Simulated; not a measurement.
# Calculated records

```json
{"subject": "Work function of Ir(100): what the settings cost and change", "lattice_ang": [[2.7153, 0.0, 0.0], [0.0, 2.7153, 0.0], [0.0, 0.0, 29.52]], "atoms": [["Ir", 0.0, 0.0, 0.3049], ["Ir", 0.5, 0.5, 0.3699], ["Ir", 0.0, 0.0, 0.435], ["Ir", 0.5, 0.5, 0.5], ["Ir", 0.0, 0.0, 0.565], ["Ir", 0.5, 0.5, 0.6301], ["Ir", 0.0, 0.0, 0.6951]], "method": "plane-wave DFT, PBE, built-in PAW (and 8 further levels or steps)", "program": "unnamed code", "settings_of_one_run": "metal Ir, face 100, setting PBE, built-in PAW (420 eV)", "cost": "11 runs, 22 min in all on 4 threads of Arm Neoverse N1, shared host (the runs of this entry)", "notes": "The program’s warnings: xc potential rough in thin density. The ladder’s slabs use the tabulated experimental lattice constant (two decimals; a low-temperature value for the alkali metals).", "results": {"work_function_pbe_dft_paw_420_ev": "5.547 eV", "work_function_lda_dft_paw_420_ev": "5.901 eV", "work_function_rpbe_dft_paw_420_ev": "5.391 eV", "work_function_r2scan_dft_paw_500_ev": "5.623 eV", "work_function_lda_norm_conserving_925_ev": "5.905 eV", "work_function_pbe_all_layers_relaxed": "5.551 eV", "work_function_pbe_with_spin_orbit_coupling_420_ev": "5.520 eV"}}
```

[Logs are printed without paths, hosts, clocks, repeated set-up lines and the standing remarks that a program may print on its own settings, such as how far it seeks lower states.]

[Hosts, paths, dates, database ids (printed as entryN), source tags and the programs' standing remarks are cut or masked in the printed files.]

[Maps of the electrostatic potential energy from the program leave out the sawtooth potential of an applied field or a dipole correction, so their vacuum need not be flat; planar profiles and work functions include it.]
